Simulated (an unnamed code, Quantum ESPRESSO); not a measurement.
# graphene, 3×3 cell, one C replaced by Si: simulated STM images, part 2 of 4

What would a tunnelling microscope show on graphene, 3×3 cell, one C replaced by Si at either bias?

Quantum ESPRESSO 7.5; plane-wave DFT, LDA, GBRV ultrasoft pseudopotentials; geometry and cross-check by the unnamed code with PAW datasets.

So far. Step 2 (Relaxation with the unnamed code): The relaxation lowers the energy by 343 meV an atom.

## Step 3: SCF with pw.x

Both faces are alike, so no dipole correction is needed.

Level of this step: plane-wave DFT, LDA, GBRV ultrasoft pseudopotentials (Quantum ESPRESSO 7.5).

File scf.in:

```
&control
  prefix = 'scf'
  outdir = './out'
  pseudo_dir = './pseudo'
  calculation = 'scf'
  tprnfor = .true.
/
&system
  ibrav = 0
  nat = 18
  ntyp = 2
  ecutwfc = 40
  ecutrho = 200
  occupations = 'smearing'
  smearing = 'gaussian'
  degauss = 0.01
/
&electrons
  conv_thr = 1e-07
  mixing_beta = 0.4
  electron_maxstep = 120
  mixing_mode = 'local-TF'
/
ATOMIC_SPECIES
  Si  28.0850  si_lda_v1.uspp.F.UPF
  C   12.0110  c_lda_v1.2.uspp.F.UPF
CELL_PARAMETERS angstrom
  7.40099999999502 0.00000000000000 0.00000000000000
  -3.70049999999751 6.40945401340432 0.00000000000000
  0.00000000000000 0.00000000000000 15.00000000000000
ATOMIC_POSITIONS crystal
  Si  0.222222222222 0.111111111111 0.500000000000
  C   0.222098165646 0.451827964784 0.500000000000
  C   0.222098165646 0.770270200862 0.500000000000
  C   0.563063132471 0.111235167688 0.500000000000
  C   0.563063132471 0.451827964784 0.500000000000
  C   0.555555555556 0.777777777778 0.500000000000
  C   0.881505368550 0.111235167688 0.500000000000
  C   0.888888888889 0.444444444444 0.500000000000
  C   0.881505368550 0.770270200862 0.500000000000
  C   0.094678796172 0.238654537162 0.500000000000
  C   0.110636602142 0.555318301071 0.500000000000
  C   0.094678796172 0.856024259010 0.500000000000
  C   0.477309074323 0.238654537162 0.500000000000
  C   0.445094449592 0.556855565852 0.500000000000
  C   0.445094449592 0.888238883741 0.500000000000
  C   0.778015032263 0.222696731192 0.500000000000
  C   0.778015032263 0.555318301071 0.500000000000
  C   0.776477767482 0.888238883741 0.500000000000
K_POINTS automatic
  4 4 1 0 0 0
```

The run is started by

```bash
> OMP_NUM_THREADS=1 mpirun -n 2 pw.x -nk 1 -in scf.in > scf.out
```

Output:

```text
Program PWSCF v.7.5 starts
[citation notice left out]

     Parallel version (MPI & OpenMP), running on       2 processor cores
     Number of MPI processes:                 2
     Threads/MPI process:                     1

     MPI processes distributed on     1 nodes
[...]
Current dimensions of program PWSCF are:
     Max number of different atomic species (ntypx) = 10
     Max number of k-points (npk) =  40000
     Max angular momentum in pseudopotentials (lmaxx) =  4
     Message from routine setup:
     using ibrav=0 with symmetry is DISCOURAGED, use correct ibrav instead

     R & G space division:  proc/nbgrp/npool/nimage =       2
     Subspace diagonalization in iterative solution of the eigenvalue problem:
     a serial algorithm will be used

     Parallelization info
     --------------------
     sticks:   dense  smooth     PW     G-vecs:    dense   smooth      PW
     Min        1356    1080    291               114770    82016   11555
     Max        1357    1081    292               114773    82019   11562
     Sum        2713    2161    583               229543   164035   23117

     Using Slab Decomposition

     bravais-lattice index     =            0
     lattice parameter (alat)  =      13.9859  a.u.
     unit-cell volume          =    4801.7473 (a.u.)^3
     number of atoms/cell      =           18
     number of atomic types    =            2
     number of electrons       =        72.00
     number of Kohn-Sham states=           43
     kinetic-energy cutoff     =      40.0000  Ry
     charge density cutoff     =     200.0000  Ry
     scf convergence threshold =      1.0E-07
     mixing beta               =       0.4000
     number of iterations used =            8  local-TF  mixing
     Exchange-correlation= SLA  PZ   NOGX NOGC
                           (   1   1   0   0   0   0   0)

     celldm(1)=  13.985863  celldm(2)=   0.000000  celldm(3)=   0.000000
     celldm(4)=   0.000000  celldm(5)=   0.000000  celldm(6)=   0.000000

     crystal axes: (cart. coord. in units of alat)
               a(1) = (   1.000000   0.000000   0.000000 )
               a(2) = (  -0.500000   0.866025   0.000000 )
               a(3) = (   0.000000   0.000000   2.026753 )

     reciprocal axes: (cart. coord. in units 2 pi/alat)
               b(1) = (  1.000000  0.577350 -0.000000 )
               b(2) = (  0.000000  1.154701  0.000000 )
               b(3) = (  0.000000 -0.000000  0.493400 )

     PseudoPot. # 1 for Si read from file:
     ./pseudo/si_lda_v1.uspp.F.UPF
     Pseudo is Ultrasoft + core correction, Zval =  4.0
     Generated by new atomic code, or converted to UPF format
     Using radial grid of  899 points,  6 beta functions with:
                l(1) =   0
                l(2) =   0
                l(3) =   1
                l(4) =   1
                l(5) =   2
                l(6) =   2
     Q(r) pseudized with  8 coefficients,  rinner =    0.900   0.900   0.900
                                                       0.900   0.900

     PseudoPot. # 2 for C  read from file:
     ./pseudo/c_lda_v1.2.uspp.F.UPF
     Pseudo is Ultrasoft + core correction, Zval =  4.0
     Generated by new atomic code, or converted to UPF format
     Using radial grid of  721 points,  4 beta functions with:
                l(1) =   0
                l(2) =   0
                l(3) =   1
                l(4) =   1
     Q(r) pseudized with  8 coefficients,  rinner =    1.100   1.100   1.100

     atomic species   valence    mass     pseudopotential
     Si                4.00    28.08500     Si( 1.00)
     C                 4.00    12.01100     C ( 1.00)

     12 Sym. Ops. (no inversion) found ( 8 have fractional translation)

   Cartesian axes

     site n.     atom                  positions (alat units)
         1        Si     tau(   1) = (   0.1666667   0.0962250   1.0133766  )
         2        C      tau(   2) = (  -0.0038158   0.3912945   1.0133766  )
         3        C      tau(   3) = (  -0.1630369   0.6670736   1.0133766  )
         4        C      tau(   4) = (   0.5074455   0.0963325   1.0133766  )
         5        C      tau(   5) = (   0.3371492   0.3912945   1.0133766  )
         6        C      tau(   6) = (   0.1666667   0.6735753   1.0133766  )
         7        C      tau(   7) = (   0.8258878   0.0963325   1.0133766  )
         8        C      tau(   8) = (   0.6666667   0.3849002   1.0133766  )
         9        C      tau(   9) = (   0.4963703   0.6670736   1.0133766  )
        10        C      tau(  10) = (  -0.0246485   0.2066809   1.0133766  )
        11        C      tau(  11) = (  -0.1670225   0.4809198   1.0133766  )
        12        C      tau(  12) = (  -0.3333333   0.7413388   1.0133766  )
        13        C      tau(  13) = (   0.3579818   0.2066809   1.0133766  )
        14        C      tau(  14) = (   0.1666667   0.4822511   1.0133766  )
        15        C      tau(  15) = (   0.0009750   0.7692374   1.0133766  )
        16        C      tau(  16) = (   0.6666667   0.1928610   1.0133766  )
        17        C      tau(  17) = (   0.5003559   0.4809198   1.0133766  )
        18        C      tau(  18) = (   0.3323583   0.7692374   1.0133766  )

     number of k points=     4  Gaussian smearing, width (Ry)=  0.0100
                       cart. coord. in units 2pi/alat
        k(    1) = (   0.0000000   0.0000000   0.0000000), wk =   0.1250000
        k(    2) = (   0.0000000   0.2886751   0.0000000), wk =   0.7500000
        k(    3) = (   0.0000000  -0.5773503   0.0000000), wk =   0.3750000
        k(    4) = (   0.2500000   0.4330127   0.0000000), wk =   0.7500000

     Dense  grid:   229543 G-vectors     FFT dimensions: (  72,  72, 128)

     Smooth grid:   164035 G-vectors     FFT dimensions: (  60,  60, 120)

     Initial potential from superposition of free atoms

     starting charge      71.9988, renormalised to      72.0000

     negative rho (up, down):  2.525E-03 0.000E+00
     Starting wfcs are   72 randomized atomic wfcs

     Self-consistent Calculation

     iteration #  1     ecut=    40.00 Ry     beta= 0.40
     Davidson diagonalization with overlap
     ethr =  1.00E-02,  avg # of iterations =  2.0

     negative rho (up, down):  1.075E-06 0.000E+00

     total energy              =    -205.82508611 Ry
     estimated scf accuracy    <       2.65959610 Ry

     iteration #  2     ecut=    40.00 Ry     beta= 0.40
[...]
total energy              =    -205.05493214 Ry
     estimated scf accuracy    <       1.43640698 Ry

     iteration #  3     ecut=    40.00 Ry     beta= 0.40
[...]
total energy              =    -205.26038320 Ry
     estimated scf accuracy    <       0.15796192 Ry

     iteration #  4     ecut=    40.00 Ry     beta= 0.40
[...]
total energy              =    -205.22468134 Ry
     estimated scf accuracy    <       0.10126679 Ry

     iteration #  5     ecut=    40.00 Ry     beta= 0.40
[...]
total energy              =    -205.22951929 Ry
     estimated scf accuracy    <       0.04208391 Ry

     iteration #  6     ecut=    40.00 Ry     beta= 0.40
[...]
negative rho (up, down):  2.890E-04 0.000E+00

[...]
total energy              =    -205.22408536 Ry
     estimated scf accuracy    <       0.02683341 Ry

     iteration #  7     ecut=    40.00 Ry     beta= 0.40
[...]
negative rho (up, down):  4.896E-02 0.000E+00

[...]
total energy              =    -205.21671878 Ry
     estimated scf accuracy    <       0.02155139 Ry

     iteration #  8     ecut=    40.00 Ry     beta= 0.40
[...]
negative rho (up, down):  4.724E-02 0.000E+00

[...]
total energy              =    -205.21968851 Ry
     estimated scf accuracy    <       0.00655221 Ry

     iteration #  9     ecut=    40.00 Ry     beta= 0.40
[...]
negative rho (up, down):  4.320E-02 0.000E+00

[...]
total energy              =    -205.21871707 Ry
     estimated scf accuracy    <       0.00399614 Ry

     iteration # 10     ecut=    40.00 Ry     beta= 0.40
[...]
negative rho (up, down):  1.111E-02 0.000E+00

[...]
total energy              =    -205.21885998 Ry
     estimated scf accuracy    <       0.00042677 Ry

     iteration # 11     ecut=    40.00 Ry     beta= 0.40
[...]
negative rho (up, down):  4.330E-03 0.000E+00

[...]
total energy              =    -205.21881012 Ry
     estimated scf accuracy    <       0.00023761 Ry

     iteration # 12     ecut=    40.00 Ry     beta= 0.40
[...]
negative rho (up, down):  2.091E-03 0.000E+00

[...]
total energy              =    -205.21885845 Ry
     estimated scf accuracy    <       0.00000740 Ry

     iteration # 13     ecut=    40.00 Ry     beta= 0.40
[...]
negative rho (up, down):  1.730E-03 0.000E+00

[...]
total energy              =    -205.21886304 Ry
     estimated scf accuracy    <       0.00000317 Ry

     iteration # 14     ecut=    40.00 Ry     beta= 0.40
[...]
negative rho (up, down):  1.726E-03 0.000E+00

[...]
total energy              =    -205.21886319 Ry
     estimated scf accuracy    <       0.00000043 Ry

     iteration # 15     ecut=    40.00 Ry     beta= 0.40
[...]
negative rho (up, down):  1.729E-03 0.000E+00

[...]
total energy              =    -205.21886336 Ry
     estimated scf accuracy    <       0.00000017 Ry

     iteration # 16     ecut=    40.00 Ry     beta= 0.40
[...]
negative rho (up, down):  1.732E-03 0.000E+00

[...]
End of self-consistent calculation

          k = 0.0000 0.0000 0.0000 ( 20475 PWs)   bands (ev):

   -21.1986 -19.0033 -19.0033 -18.7040 -18.5233 -18.5233 -17.1855 -14.7038
   -14.2053 -14.2053 -13.3600 -12.4931 -12.4931 -11.8140 -11.8140 -11.3748
   -10.6570 -10.6570  -9.5406  -9.2709  -8.1772  -7.8898  -7.8898  -7.6215
    -6.8673  -6.8673  -6.5225  -6.5225  -6.4958  -6.4330  -6.4330  -5.4092
    -3.8506  -3.8506  -1.9261  -1.8349  -1.8349  -1.0247   1.2430   2.3221
     2.6594   2.9289   3.1509

          k = 0.0000 0.2887 0.0000 ( 20502 PWs)   bands (ev):

   -21.0513 -19.7929 -19.2764 -18.7842 -17.9554 -17.6931 -16.6200 -15.7078
   -15.0129 -13.7495 -13.4982 -13.2071 -12.3606 -11.6130 -11.5911 -11.3126
   -10.0433  -9.8693  -9.3536  -8.6756  -8.3941  -8.2374  -8.0983  -7.8371
    -7.5910  -7.2577  -6.8883  -6.7994  -6.3542  -5.8007  -5.4731  -4.7619
    -4.4540  -4.0637  -3.2928  -2.7032  -0.5348  -0.2243   1.0138   1.4546
     1.9600   2.0296   2.7171

          k = 0.0000-0.5774 0.0000 ( 20498 PWs)   bands (ev):

   -20.7436 -20.3785 -19.4181 -18.8997 -17.0271 -16.8507 -16.7309 -16.3909
   -15.2837 -14.6574 -13.4875 -13.2958 -12.7520 -11.9600 -10.3557 -10.0297
    -9.8079  -9.6202  -9.3907  -8.9232  -8.6104  -8.5520  -8.5436  -7.8604
    -7.7326  -7.4337  -6.9409  -6.6371  -6.1962  -5.5278  -4.7545  -4.5853
    -4.5401  -4.4041  -4.3042  -3.2853  -0.1466   0.5981   0.6180   0.8307
     1.2560   1.9183   2.3210

          k = 0.2500 0.4330 0.0000 ( 20548 PWs)   bands (ev):

   -20.7813 -20.2137 -19.7810 -18.2412 -17.9078 -16.8811 -16.5645 -15.8627
   -15.1894 -14.6230 -14.1983 -13.4930 -12.2718 -11.1044 -10.9496 -10.4404
    -9.9277  -9.5933  -9.0479  -8.9977  -8.8342  -8.4054  -8.3153  -8.0317
    -7.9853  -7.0295  -6.8576  -6.4972  -6.0937  -5.7643  -5.2989  -4.6450
    -4.4409  -4.4209  -4.0114  -3.0561  -0.3709   0.1566   0.2694   1.1611
     1.8446   2.6619   2.6632

     the Fermi energy is    -1.8188 ev

!    total energy              =    -205.21886338 Ry
     estimated scf accuracy    <          6.0E-09 Ry
     smearing contrib. (-TS)   =      -0.00088495 Ry
     internal energy E=F+TS    =    -205.21797843 Ry

     The total energy is F=E-TS. E is the sum of the following terms:
     one-electron contribution =   -1411.68085321 Ry
     hartree contribution      =     718.68320581 Ry
     xc contribution           =     -66.62579753 Ry
     ewald contribution        =     554.40546650 Ry

     convergence has been achieved in  16 iterations

     negative rho (up, down):  1.732E-03 0.000E+00

     Forces acting on atoms (cartesian axes, Ry/au):

     atom    1 type  1   force =     0.00000000    0.00000000    0.00000000
     atom    2 type  2   force =    -0.00113643   -0.00148531    0.00000000
     atom    3 type  2   force =    -0.00185454   -0.00024152   -0.00000000
     atom    4 type  2   force =    -0.00071810    0.00172684    0.00000000
     atom    5 type  2   force =     0.00113643   -0.00148531    0.00000000
     atom    6 type  2   force =     0.00000000    0.00000000    0.00000000
     atom    7 type  2   force =     0.00071810    0.00172684   -0.00000000
     atom    8 type  2   force =     0.00000000    0.00000000    0.00000000
     atom    9 type  2   force =     0.00185454   -0.00024152   -0.00000000
     atom   10 type  2   force =    -0.00285008    0.00164550   -0.00000000
     atom   11 type  2   force =     0.00034679    0.00020022   -0.00000000
     atom   12 type  2   force =     0.00000000   -0.00329099    0.00000000
     atom   13 type  2   force =     0.00285008    0.00164550   -0.00000000
     atom   14 type  2   force =     0.00000000    0.00090168    0.00000000
     atom   15 type  2   force =     0.00078088   -0.00045084    0.00000000
     atom   16 type  2   force =     0.00000000   -0.00040043    0.00000000
     atom   17 type  2   force =    -0.00034679    0.00020022    0.00000000
     atom   18 type  2   force =    -0.00078088   -0.00045084    0.00000000

     Total force =     0.007510     Total SCF correction =     0.000062

[...]
=------------------------------------------------------------------------------=
   JOB DONE.
=------------------------------------------------------------------------------=
```

Read from the output:

```
free energy             : -2792.1449 eV
energy at zero smearing : -2792.1389 eV
Fermi energy            : -1.819 eV
```

## Step 4: Potential by pp.x

The electrostatic potential (plot_num = 11) is written and averaged over planes.

File pot.in:

```
&inputpp
  prefix = 'scf'
  outdir = './out'
  filplot = 'pot.dat'
  plot_num = 11
/
```

The run is started by

```bash
> OMP_NUM_THREADS=1 mpirun -n 2 pp.x -in pot.in > pot.out
```

Output:

```text
[banner, memory and clock lines left out]
Program POST-PROC v.7.5 starts

          URL

     ./out/scf.save/

     IMPORTANT: XC functional enforced from input :
     Exchange-correlation= PZ
                           (   1   1   0   0   0   0   0)
     Any further DFT definition will be discarded
     Please, verify this is what you really want

     negative rho (up, down):  1.732E-03 0.000E+00

     Calling punch_plot, plot_num =  11
     Writing data to file  pot.dat
     Message from routine chdens:
     namelist plot not found or invalid, exiting
```

This step gave:

```
work function of the upper face                                       : 4.440 eV
slope of the potential above                                          : -1.01e-5 eV/Å
upper vacuum line continued to the top atoms, over the Fermi level    : 4.441 eV
work function of the lower face                                       : 4.441 eV
slope of the potential below                                          : -4.12e-5 eV/Å
lower vacuum line continued to the bottom atoms, over the Fermi level : 4.440 eV
```

Electrostatic potential energy of an electron; zero at the Fermi level. Potential energy, planar mean against z:

z (Å), potential energy, planar mean (eV) and a bar from the least value:
```
      0.0        4.4 ##############################
      0.5        4.4 ##############################
      1.0        4.4 ##############################
      1.5        4.4 ##############################
      2.0        4.4 ##############################
      2.5        4.4 ##############################
      3.0        4.4 ##############################
      3.5        4.4 ##############################
      4.0        4.4 ##############################
      4.5        4.4 ##############################
      5.0        4.4 ##############################
      5.5        4.4 ##############################
      6.0        4.0 ##############################
      6.5        1.8 ############################
      7.0       -9.7 #################
      7.5      -29.1 
      8.0       -9.7 #################
      8.5        1.8 ############################
      9.0        4.0 ##############################
      9.5        4.4 ##############################
     10.0        4.4 ##############################
     10.5        4.4 ##############################
     11.0        4.4 ##############################
     11.5        4.4 ##############################
     12.0        4.4 ##############################
     12.5        4.4 ##############################
     13.0        4.4 ##############################
     13.5        4.4 ##############################
     14.0        4.4 ##############################
     14.5        4.4 ##############################
```

The vacuum is flat to 0.1 meV/Å, so its level is well defined. Inside the slab the curve depends on the local part of the pseudopotentials; only the vacuum level has a meaning of its own.

(Part 2 of 4 ends here.)

[Logs are printed without paths, hosts, clocks, repeated set-up lines and the standing remarks that a program may print on its own settings, such as how far it seeks lower states.]

[Hosts, paths, dates, database ids (printed as entryN), source tags and the programs' standing remarks are cut or masked in the printed files.]

[Maps of the electrostatic potential energy from the unnamed code leave out the sawtooth potential of an applied field or a dipole correction, so their vacuum need not be flat; planar profiles and work functions include it.]
